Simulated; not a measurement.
## Ba chain started as a dimerised line: period, moment and channels by functional

Wanted: the relaxed geometry and the open channels of the Ba chain started as a dimerised line, by several methods.

Method: DFT PBE, plane waves, PAW; relaxation of a chain's period, in the first sound run; inputs show where later runs differ.

**1. The starting structure**

The cell holds 2 atoms: 2 Ba. Its edges and angles: a = 12.000 Å, b = 12.000 Å, c = 8.170 Å, α = 90.0°, β = 90.0°, γ = 90.0°. Vacuum lies along a and b. The structure's axis is c.

**2. Relaxing the period, level PBE, cutoff 420 eV**

Band widths follow the bond lengths, so the chain is relaxed first. The atoms and the third cell vector are free; the box across stays fixed as vacuum. Moments are seeded so that a magnetic state can form if it lies lower. A Fermi-Dirac smearing is set since the result may be a metal. The pressure printed is a third of the stress's trace over the whole box, vacuum included; only the stress along the axis is relaxed.

Input file input.yaml:

```yaml
crystal:
  lattice:
    - [12.0, 0.0, 0.0]
    - [0.0, 12.0, 0.0]
    - [0.0, 0.0, 8.17]
  atoms:
    - { symbol: Ba, position: [0.5, 0.5, 0.0], spin: 0.5 }
    - { symbol: Ba, position: [0.5, 0.5, 0.45], spin: 0.5 }
magnetization:
  spin_polarized: true
kpoints:
  mp_grid: { grid: [1, 1, 10] }
scf:
  occupations: { method: fermi_dirac, width: 0.05 }
hamiltonian:
  xc: pbe
relax:
  cell: { fix: [a, b, alpha, beta, gamma] }
  max_steps: 60
```

Started as:

```sh
> dft run input.yaml --threads 4 --pin off --max-ram 16384MiB --backend cpu --events-out ev --progress --plain --runs-dir out
```

Numbers of over 12 decimals in the logs are rounded to 6 here.

Log:

```text
Engine: dft, x86_64-unknown-linux-gnu
Pseudopotentials: kind: paw
Pseudopotential: Ba, paw, valence charge 10, recommended cutoff 420 eV (normal), Ba.paw
Functional definition: PBE
  parameter kappa = 0.804
  parameter beta = 0.066725
  exchange = pbe_x(kappa = kappa, mu = beta*pi^2/3)
  correlation = pbe_c(beta = beta)
Crystal: 2 atoms, lattice volume = 1176.480 Å³
Basis set: ecut = 420 eV, 22987 PW (Γ), exchange–correlation on 162×162×120 points (8 copies of the dense FFT grid, shifted against one another)
Bands: 15, of which v1, the nominal top of the filled ones, is band 10 counted from 1 (9 counted from 0)
Symmetry: 16 space group operations
Space group: P4/mmm (ITA 123), of the structure as read, at distance tolerance 1.1e-4 Å
Magnetic group: BNS 123.339 (UNI 999), of the structure as read, at distance tolerance 1.1e-4 Å
k-points: 6 of 10
Non-local potential: Ba, projectors of the file, l = 0: 3, l = 1: 2, l = 2: 2, l = 3: 2
PAW form: soft (Blöchl's): semilocal exchange-correlation on the pseudo side does not see the compensation charge
PAW one-centre angular grid: Ba, 194 points (default); XC on 64 Gauss nodes
Initial density: superposition of atomic densities (neutral atoms: chi_scale 0, normalization atom)
Starting moments: Σ|m| = 1 μB on 2 of 2 sites
Initial wavefunctions: pseudopotential atomic-orbital guess
Functional: x = pbe(κ = 0.804, μ = 0.219515), c = pbe(β = 0.066725)
SCF iter   1: F=—  HF=-11896.425686 eV  |F-HF|=—  |Δ(HF+E_count)|=         —  Δρ=4.22e-3 (↑4.22e-3 ↓3.95e-3)  dr2=2.59e0  dr2_m=5.07e-2  M=0.842 μB ∫|m|=0.842 μB  β_m=0.30  ethr=3.10e-3  ⟨swp⟩=11.2  Hψ=1504  notcnv=0
preconditioner: auto → LDOS  [metal: Δε(μ)=0.032 eV  Ē_g=1.179 eV  σ=0.050 eV  W_gap=0.16  n_scr=46 (ndim 8)  ℏωp=2.2 eV  f_vac=0.650  D(μ)=11.18/eV (n_scr^D=46)]
spin=Collinear: LDOS preconditioning applied to the charge; magnetization (m = ρ↑ − ρ↓) channel mixes plain (no charge-response kernel on spin).
SCF iter   2: F=—  HF=-11896.247785 eV  |F-HF|=—  |Δ(HF+E_count)|=   1.78e-1  Δρ=3.45e-3 (↑3.45e-3 ↓2.73e-3)  dr2=1.60e0  dr2_m=2.77e-2  M=1.105 μB ∫|m|=1.105 μB  β_m=0.30  ethr=3.10e-3  ⟨swp⟩=1.3  Hψ=284  notcnv=0
SCF iter   3: F=—  HF=-11895.968713 eV  |F-HF|=—  |Δ(HF+E_count)|=   2.79e-1  Δρ=1.74e-3 (↑1.74e-3 ↓1.42e-3)  dr2=6.96e-2  dr2_m=1.72e-2  M=1.235 μB ∫|m|=1.235 μB  β_m=0.30  ethr=3.10e-3  ⟨swp⟩=4.2  Hψ=413  notcnv=0
SCF iter   4: F=—  HF=-11896.013810 eV  |F-HF|=—  |Δ(HF+E_count)|=   4.51e-2  Δρ=1.38e-3 (↑1.38e-3 ↓9.77e-4)  dr2=3.77e-2  dr2_m=1.21e-2  M=1.422 μB ∫|m|=1.424 μB  β_m=1.00  ethr=3.48e-4  ⟨swp⟩=3.9  Hψ=345  notcnv=0
SCF iter   5: F=—  HF=-11896.097599 eV  |F-HF|=—  |Δ(HF+E_count)|=   8.38e-2  Δρ=8.24e-4 (↑8.24e-4 ↓4.17e-4)  dr2=3.07e-2  dr2_m=3.08e-3  M=1.729 μB ∫|m|=1.736 μB  β_m=1.00  ethr=1.88e-4  ⟨swp⟩=3.4  Hψ=368  notcnv=0
SCF iter   6: F=—  HF=-11896.118839 eV  |F-HF|=—  |Δ(HF+E_count)|=   2.12e-2  Δρ=3.60e-4 (↑3.60e-4 ↓2.80e-4)  dr2=7.32e-3  dr2_m=4.04e-4  M=1.805 μB ∫|m|=1.816 μB  β_m=1.00  ethr=1.54e-4  ⟨swp⟩=4.3  Hψ=388  notcnv=0
SCF iter   7: F=—  HF=-11896.125472 eV  |F-HF|=—  |Δ(HF+E_count)|=   6.63e-3  Δρ=2.39e-4 (↑2.39e-4 ↓1.28e-4)  dr2=2.35e-3  dr2_m=2.04e-4  M=1.855 μB ∫|m|=1.867 μB  β_m=1.00  ethr=3.66e-5  ⟨swp⟩=2.2  Hψ=280  notcnv=0
SCF iter   8: F=—  HF=-11896.128311 eV  |F-HF|=—  |Δ(HF+E_count)|=   2.84e-3  Δρ=1.10e-4 (↑8.27e-5 ↓1.10e-4)  dr2=2.20e-4  dr2_m=6.17e-5  M=1.890 μB ∫|m|=1.903 μB  β_m=1.00  ethr=1.18e-5  ⟨swp⟩=3.3  Hψ=347  notcnv=0
SCF iter   9: F=—  HF=-11896.129500 eV  |F-HF|=—  |Δ(HF+E_count)|=   1.19e-3  Δρ=7.06e-5 (↑7.06e-5 ↓5.77e-5)  dr2=7.04e-5  dr2_m=3.48e-5  M=1.911 μB ∫|m|=1.925 μB  β_m=0.30  ethr=1.10e-6  ⟨swp⟩=3.6  Hψ=344  notcnv=0
Mixer restart at iter 9: flushing history
spin-set hold released at iteration 9 (site moments contracting): the magnetisation degrees of freedom join the quasi-Newton model from the next iteration; the mixer history was flushed
SCF iter  10: F=—  HF=-11896.129850 eV  |F-HF|=—  |Δ(HF+E_count)|=   3.50e-4  Δρ=6.44e-5 (↑6.44e-5 ↓5.01e-5)  dr2=6.12e-5  dr2_m=2.90e-5  M=1.916 μB ∫|m|=1.930 μB  β_m=0.61  ethr=3.52e-7  ⟨swp⟩=2.3  Hψ=226  notcnv=0
SCF iter  11: F=—  HF=-11896.130459 eV  |F-HF|=—  |Δ(HF+E_count)|=   6.09e-4  Δρ=4.10e-5 (↑4.10e-5 ↓2.44e-5)  dr2=5.41e-5  dr2_m=9.42e-6  M=1.934 μB ∫|m|=1.950 μB  β_m=0.82  ethr=3.06e-7  ⟨swp⟩=3.3  Hψ=328  notcnv=0
SCF iter  12: F=—  HF=-11896.130620 eV  |F-HF|=—  |Δ(HF+E_count)|=   1.62e-4  Δρ=2.13e-5 (↑2.13e-5 ↓1.44e-5)  dr2=2.23e-5  dr2_m=2.17e-6  M=1.942 μB ∫|m|=1.959 μB  β_m=0.91  ethr=2.71e-7  ⟨swp⟩=3.8  Hψ=326  notcnv=0
SCF iter  13: F=—  HF=-11896.130661 eV  |F-HF|=—  |Δ(HF+E_count)|=   4.03e-5  Δρ=8.27e-6 (↑8.07e-6 ↓8.27e-6)  dr2=6.38e-7  dr2_m=6.06e-7  M=1.951 μB ∫|m|=1.970 μB  β_m=0.95  ethr=1.12e-7  ⟨swp⟩=3.6  Hψ=368  notcnv=0
SCF iter  14: F=—  HF=-11896.130669 eV  |F-HF|=—  |Δ(HF+E_count)|=   8.44e-6  Δρ=2.30e-6 (↑2.30e-6 ↓1.50e-6)  dr2=2.42e-7  dr2_m=3.27e-8  M=1.948 μB ∫|m|=1.967 μB  β_m=0.98  ethr=3.19e-9  ⟨swp⟩=3.2  Hψ=349  notcnv=0
SCF iter  15: F=—  HF=-11896.130669 eV  |F-HF|=—  |Δ(HF+E_count)|=   2.62e-7  Δρ=7.01e-7 (↑7.01e-7 ↓6.16e-7)  dr2=3.30e-8  dr2_m=3.05e-9  M=1.948 μB ∫|m|=1.967 μB  β_m=0.99  ethr=5.00e-10  ⟨swp⟩=5.8  Hψ=617  notcnv=0
SCF iter  16: F=-11896.130669 eV  HF=-11896.130669 eV  |F-HF|=2.60e-9  |Δ(HF+E_count)|=   5.56e-8  Δρ=1.91e-7 (↑1.52e-7 ↓1.91e-7)  dr2=1.06e-9  dr2_m=2.21e-10  M=1.948 μB ∫|m|=1.967 μB  ethr=1.65e-10  ⟨swp⟩=4.7  Hψ=537  notcnv=0
SCF 1 converged in 16 iterations: F = -11896.130669 eV  dr2 = 1.06e-9
  greatest PAW one-centre occupation: 0.959 electrons in one spin orbital (limit 2), on the Ba atom at site 1 (counted from 0), in its partial waves of l = 0
relax step   1: F+E_penalty+E_count = -11896.13066934 eV  Δ(F+E_penalty+E_count) = +0.000e0 eV  max|allowed force component| = 2.497e-1 eV/Å  Δτ_max = 0.0000 Å  P = -0.004 GPa  Ω = 1176.480 Å³  fix = [a, b, alpha, beta, gamma]  reactions: a -0.007, b -0.007 GPa  (16 SCF iters, dr2 threshold 1.00e-7 eV, accepted)
Crystal: 2 atoms, lattice volume = 1173.624 Å³
Basis set: ecut = 420 eV, 22931 PW (Γ), exchange–correlation on 162×162×120 points (8 copies of the dense FFT grid, shifted against one another)
Initial density: handed on by an earlier stage of this run
Starting moments: Σ|m| = 1 μB on 2 of 2 sites; this step starts from the density that it was given
Initial wavefunctions: those handed on with the density
iter 1 solved again at ethr=2.25e-6 eV; its pass at ethr=3.10e-3 eV (dr2=4.51e-4 eV) is discarded
[...]
spin=Collinear: LDOS preconditioning applied to the charge; magnetization (m = ρ↑ − ρ↓) channel mixes plain (no charge-response kernel on spin).
SCF iter   2: F=—  HF=-11896.154643 eV  |F-HF|=—  |Δ(HF+E_count)|=   3.95e-3  Δρ=7.90e-4 (↑7.90e-4 ↓1.69e-4)  dr2=1.72e-2  dr2_m=2.13e-3  M=1.885 μB ∫|m|=1.895 μB  β_m=0.65  ethr=1.10e-4  ⟨swp⟩=1.8  Hψ=205  notcnv=0
SCF iter   3: F=—  HF=-11896.161172 eV  |F-HF|=—  |Δ(HF+E_count)|=   6.53e-3  Δρ=1.21e-4 (↑1.21e-4 ↓1.00e-4)  dr2=8.89e-4  dr2_m=6.05e-5  M=1.826 μB ∫|m|=1.836 μB  β_m=0.75  ethr=8.58e-5  ⟨swp⟩=3.8  Hψ=378  notcnv=0
SCF iter   4: F=—  HF=-11896.161886 eV  |F-HF|=—  |Δ(HF+E_count)|=   7.14e-4  Δρ=7.74e-5 (↑7.74e-5 ↓4.00e-5)  dr2=4.01e-4  dr2_m=2.15e-5  M=1.813 μB ∫|m|=1.822 μB  β_m=0.85  ethr=4.45e-6  ⟨swp⟩=2.8  Hψ=303  notcnv=0
SCF iter   5: F=—  HF=-11896.162324 eV  |F-HF|=—  |Δ(HF+E_count)|=   4.38e-4  Δρ=2.25e-5 (↑2.25e-5 ↓2.14e-5)  dr2=2.97e-5  dr2_m=2.77e-6  M=1.797 μB ∫|m|=1.806 μB  β_m=0.93  ethr=2.01e-6  ⟨swp⟩=3.2  Hψ=308  notcnv=0
SCF iter   6: F=—  HF=-11896.162455 eV  |F-HF|=—  |Δ(HF+E_count)|=   1.31e-4  Δρ=8.10e-6 (↑8.10e-6 ↓6.88e-6)  dr2=1.76e-6  dr2_m=4.44e-7  M=1.791 μB ∫|m|=1.801 μB  β_m=0.96  ethr=1.49e-7  ⟨swp⟩=3.4  Hψ=354  notcnv=0
iter 7 did not close the SCF: its close was put off for a magnetic moment that had not settled (scf_convergence_deferred on its scf_iter line)
SCF iter   7: F=-11896.162465 eV  HF=-11896.162464 eV  |F-HF|=2.61e-7  |Δ(HF+E_count)|=   9.12e-6  Δρ=2.20e-6 (↑2.20e-6 ↓1.83e-6)  dr2=1.76e-7  dr2_m=3.38e-8  M=1.790 μB ∫|m|=1.799 μB  β_m=0.98  ethr=1.00e-9  ⟨swp⟩=3.8  Hψ=851  notcnv=0
iter 8 did not close the SCF: its close was put off for a magnetic moment that had not settled (scf_convergence_deferred on its scf_iter line)
SCF iter   8: F=-11896.162465 eV  HF=-11896.162465 eV  |F-HF|=1.92e-8  |Δ(HF+E_count)|=   5.70e-7  Δρ=6.07e-7 (↑6.07e-7 ↓5.54e-7)  dr2=2.15e-8  dr2_m=2.31e-9  M=1.789 μB ∫|m|=1.799 μB  β_m=0.99  ethr=8.81e-10  ⟨swp⟩=2.8  Hψ=707  notcnv=0
SCF iter   9: F=-11896.162465 eV  HF=-11896.162465 eV  |F-HF|=7.46e-11  |Δ(HF+E_count)|=   3.95e-8  Δρ=1.48e-7 (↑1.34e-7 ↓1.48e-7)  dr2=1.57e-9  dr2_m=3.79e-11  M=1.789 μB ∫|m|=1.799 μB  ethr=1.08e-10  ⟨swp⟩=2.2  Hψ=644  notcnv=0
SCF 3 converged in 9 iterations: F = -11896.162465 eV  dr2 = 1.57e-9
relax step   3: F+E_penalty+E_count = -11896.16246497 eV  Δ(F+E_penalty+E_count) = -2.275e-2 eV  max|allowed force component| = 6.979e-2 eV/Å  Δτ_max = 0.0919 Å  P = +0.005 GPa  Ω = 1159.867 Å³  energy of the carried Pulay correction = +1.051e-5 eV  fix = [a, b, alpha, beta, gamma]  reactions: a -0.008, b -0.008 GPa  (9 SCF iters, dr2 threshold 2.00e-7 eV, accepted)
[...]
relax step   4: F+E_penalty+E_count = -11896.16988277 eV  Δ(F+E_penalty+E_count) = -7.418e-3 eV  max|allowed force component| = 7.130e-3 eV/Å  Δτ_max = 0.0829 Å  P = +0.001 GPa  Ω = 1169.385 Å³  energy of the carried Pulay correction = +4.470e-6 eV  fix = [a, b, alpha, beta, gamma]  reactions: a -0.009, b -0.009 GPa  (9 SCF iters, dr2 threshold 2.00e-7 eV, accepted)
[...]
relax step   5: F+E_penalty+E_count = -11896.17044554 eV  Δ(F+E_penalty+E_count) = -5.628e-4 eV  max|allowed force component| = 5.340e-3 eV/Å  Δτ_max = 0.0160 Å  P = -0.002 GPa  Ω = 1175.155 Å³  energy of the carried Pulay correction = +8.325e-7 eV  fix = [a, b, alpha, beta, gamma]  reactions: a -0.009, b -0.009 GPa  (10 SCF iters, accepted)
Initial wavefunctions: pseudopotential atomic-orbital guess (no wavefunctions were taken with the density)
iter 1 solved again at ethr=1.44e-7 eV; its pass at ethr=3.10e-3 eV (dr2=2.87e-5 eV) is discarded
SCF iter   1: F=—  HF=-11896.170380 eV  |F-HF|=—  |Δ(HF+E_count)|=         —  Δρ=8.43e-8 (↑6.36e-8 ↓8.43e-8)  dr2=4.93e-10  dr2_m=1.78e-11  M=1.655 μB ∫|m|=1.665 μB  β_m=0.30  ethr=1.44e-7  ⟨swp⟩=5.5  Hψ=2226  notcnv=0
eigensolver tolerance schedule: the retry pair's looser diagonalisation over-reported the residual by 58190.26 of it (diagonalisation noise at an unbounded share of the residual, at the tolerance the schedule requests for it); recorded, not acted on — ethr = c·dr2/N_el stays at c = 1.0e-1
preconditioner: auto → LDOS  [metal: Δε(μ)=0.052 eV  Ē_g=1.254 eV  σ=0.050 eV  W_gap=0.26  n_scr=46 (ndim 8)  ℏωp=2.2 eV  f_vac=0.683  D(μ)=4.61/eV (n_scr^D=10)]
spin=Collinear: LDOS preconditioning applied to the charge; magnetization (m = ρ↑ − ρ↓) channel mixes plain (no charge-response kernel on spin).
SCF iter   2: F=—  HF=-11896.170445 eV  |F-HF|=—  |Δ(HF+E_count)|=   6.46e-5  Δρ=2.61e-8 (↑2.61e-8 ↓2.34e-8)  dr2=3.26e-11  dr2_m=1.12e-12  M=1.655 μB ∫|m|=1.665 μB  β_m=0.28  ethr=2.47e-12  ⟨swp⟩=5.5  Hψ=569  notcnv=0
SCF iter   3: F=-11896.170445 eV  HF=-11896.170445 eV  |F-HF|=5.09e-11  |Δ(HF+E_count)|=  3.46e-11  Δρ=2.05e-8 (↑2.05e-8 ↓1.83e-8)  dr2=1.99e-11  dr2_m=7.38e-13  M=1.655 μB ∫|m|=1.665 μB  ethr=1.00e-12  ⟨swp⟩=6.8  Hψ=724  notcnv=0
SCF 6 converged in 3 iterations: F = -11896.170445 eV  dr2 = 1.99e-11
relax step   6: F+E_penalty+E_count = -11896.17044503 eV  Δ(F+E_penalty+E_count) = +5.080e-7 eV  max|allowed force component| = 5.341e-3 eV/Å  Δτ_max = 0.0000 Å  P = -0.002 GPa  Ω = 1175.155 Å³  fix = [a, b, alpha, beta, gamma]  reactions: a -0.009, b -0.009 GPa  stress off target by 9.88e-3 GPa on what of the cell is left free  SCF on the basis re-selected at this cell (its energy is not comparable with the rows above)  (3 SCF iters)
basis re-selected at this cell: Δ(F+E_penalty+E_count) = +5.080e-7 eV, ΔP = +0.000 GPa vs the last step (what re-selecting the basis moved, of the pressure what is left beyond the Pulay correction that the steps carried, after the strain that the cell walked since its last selection, with what the two solves' SCF thresholds leave and, on support functions, any second-order correction that the steps lacked; it is no m [...]
SCF converged after 3 iterations
Magnetization: 1.6554 μB (10.8277 up, 9.1723 down)
Absolute magnetization: 1.6674 μB (∫|ρ↑−ρ↓|, with the PAW one-centre terms)
Spin contamination: 0.0111 ħ² per cell (⟨S²⟩ above its minimum at these occupations)
Per-site moments (μB) at R_I (Å): [(0.354192, 1.677786), (0.354192, 1.677786)]
Free energy (F): -11896.170445 eV
Harris-Foulkes:  -11896.170445 eV  (|F-HF|=5.09e-11)
Internal energy: -11896.133041 eV  (E = F + TS)
E sigma→0 (E₀):  -11896.151743 eV
Entropy (-TS):   -0.037404 eV (-18.702 meV/atom)
Fermi energy:    -1.291257 eV
--- Per-component energies (eV) ---
  E_band       = -329.916877
  E_kinetic    = 331.026976
  E_local      = -2187.978608  (includes V_loc(G=0)·N_el)
  E_nonlocal   = 114.361358
  E_hartree    = 873.815984
  E_xc         = -330.253566
  E_vxc        = -263.422490  (∫ρ·V_xc dr)
  E_paw        = -10451.670342  (= ΣΔE_a)
  E_vpaw       = -71.536201  (= ΣTr[D̂ρ^β])
  E_aug_tail   = -0.000004  (compensation charges beyond the density's cutoff)
  E_ewald      = -245.434840
  E_smearing   = -0.037404  (= −TS)
  E_closure    = -0.000000  (closes the sum)
  Σ components = -11896.170445   (vs F -11896.170445, Δ=0.00e0)
--- Forces (eV/Å), atoms counted from 1 ---
  atom   1  Ba     0.00000000     0.00000000     0.00534136
  atom   2  Ba     0.00000000     0.00000000    -0.00534136
  max |Σ_I F_I| component: 0.00e0 eV/Å
--- Stress (GPa, compression-positive) ---
       -0.008581       0.000000       0.000000
        0.000000      -0.008581       0.000000
        0.000000       0.000000       0.009876
  P = ⅓ Tr σ = -0.0024 GPa (-0.024 kbar)
--- Relaxed structure (5 steps of the walk, 5 accepted, 1 SCFs on fresh bases) ---
  F+E_penalty+E_count = -11896.17044503 eV   max|allowed force component| = 5.341e-3 eV/Å   (the final SCF, on the basis selected at the relaxed cell)
  cell:  # Å, volume = 1175.1551 Å³
    - [12.0, 0.0, 0.0]
    - [0.0, 12.0, 0.0]
    - [0.0, 0.0, 8.160800]
  atoms:
    - { symbol: Ba, position: [0.5, 0.5, -0.025799] }
    - { symbol: Ba, position: [0.5, 0.5, 0.475799] }
```

It took 24 s on 4 threads of Intel Xeon 6975P-C (Granite Rapids), shared host; peak memory 1.5 GiB.

Step by step:

| step | energy less that of the first step (eV) | largest force component (eV/Å) | pressure (GPa) | volume (Å³) |
| --- | --- | --- | --- | --- |
| 1 | 0.0000 | 0.2497 | 0.00 | 1176.48 |
| 2 | -0.0090 | 0.2051 | 0.00 | 1173.62 |
| 3 | -0.0318 | 0.0698 | 0.00 | 1159.87 |
| 4 | -0.0392 | 0.0071 | 0.00 | 1169.38 |
| 5 | -0.0398 | 0.0053 | 0.00 | 1175.16 |
| 6* | -0.0398 | 0.0053 | 0.00 | 1175.16 |

Relaxation steps marked * repeat the geometry before them on a plane-wave basis chosen anew for their cell, so energy and pressure can jump there.

Forces are held to the 16 operations that the run works with; a distortion that breaks them can't arise in this run.

| cell as run | before | after | change |
| --- | --- | --- | --- |
| c (Å) | 8.170 | 8.161 | -0.1 % |

The atoms that moved most (Å, along periodic axes as changes of fractional coordinates times the final cell, across vacuum about the mean position):

| atom | dx | dy | dz | length |
| --- | --- | --- | --- | --- |
| Ba1 | 0.000 | 0.000 | -0.211 | 0.211 |
| Ba2 | 0.000 | 0.000 | 0.211 | 0.211 |

The relaxed structure:

```cif
data_structure
_symmetry_space_group_name_H-M 'P 1'
_symmetry_Int_Tables_number 1
_cell_length_a 12.0000
_cell_length_b 12.0000
_cell_length_c 8.1608
_cell_angle_alpha 90.000
_cell_angle_beta 90.000
_cell_angle_gamma 90.000
_cell_volume 1175.16
loop_
_atom_site_label
_atom_site_type_symbol
_atom_site_fract_x
_atom_site_fract_y
_atom_site_fract_z
_atom_site_occupancy
Ba1 Ba 0.50000 0.50000 0.97420 1
Ba2 Ba 0.50000 0.50000 0.47580 1
```

This step gave:

```
energy at zero smearing    : -11896.1517 eV
total moment               : 1.655 μB
absolute moment            : 1.667 μB
cell length along the wire : 8.161 Å
```

Site moment by atom:

| atom | site moment (μB) |
| --- | --- |
| Ba1 | 0.354 |
| Ba2 | 0.354 |

The cell's length comes to 8.161 Å with an absolute moment of 1.67 μB a cell. The two atoms stand evenly on a line, so the true period is half of it.

(Part 1 of 3 ends here.)

[Logs are printed without paths, hosts, clocks, repeated set-up lines and the standing remarks that a program may print on its own settings, such as how far it seeks lower states.]

[Hosts, paths, dates, database ids (printed as entryN), source tags and the programs' standing remarks are cut or masked in the printed files.]
